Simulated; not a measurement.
```
! title: The stack of 1T-BiSCl under In2Se2, upper layer turned by 180° between two gates
! method: plane-wave DFT, PBE-D3(BJ), built-in PAW (and 1 further level or step)
! program: unnamed code
! settings of one run: cutoff 420 eV, 42×42×1 k-mesh, Fermi-Dirac occupations, smearing width 0.02585 eV, 2 layers, stack of 1T-BiSCl under In2Se2, upper layer turned by 180°, gates two, alike, added electrons 0, PAW set soft 2, distance from the layer to a gate 5 Å
! cost: 13 runs, 66 min in all on 4 threads of Arm Neoverse V1, shared host (the runs of this entry)
! notes: The program’s warnings: xc potential rough in thin density. Spin-orbit coupling is left out, which matters for the bands of elements this heavy.
! gap with uncharged gates: 0.980 eV
! gate voltage at 11×10¹³ holes per cm²: -4.92 V
! gate voltage at 6×10¹³ electrons per cm²: +3.25 V
! total capacitance near 9×10¹³ holes per cm²: 3.97 µF/cm²
CELL_PARAMETERS angstrom
4.02585 0.00000 0.00000
-2.01292 3.48649 0.00000
0.00000 0.00000 52.49401
ATOMIC_POSITIONS crystal
Cl 0.66667 0.33333 0.39052
Bi 0.00000 0.00000 0.42422
S 0.33333 0.66667 0.45150
Se 0.00000 0.00000 0.50698
In 0.33333 0.66667 0.53157
In 0.33333 0.66667 0.58480
Se 0.00000 0.00000 0.60948
```

[Logs are printed without paths, hosts, clocks, repeated set-up lines and the standing remarks that a program may print on its own settings, such as how far it seeks lower states.]

[Hosts, paths, dates, database ids (printed as entryN), source tags and the programs' standing remarks are cut or masked in the printed files.]

[Maps of the electrostatic potential energy from the program leave out the sawtooth potential of an applied field or a dipole correction, so their vacuum need not be flat; planar profiles and work functions include it.]
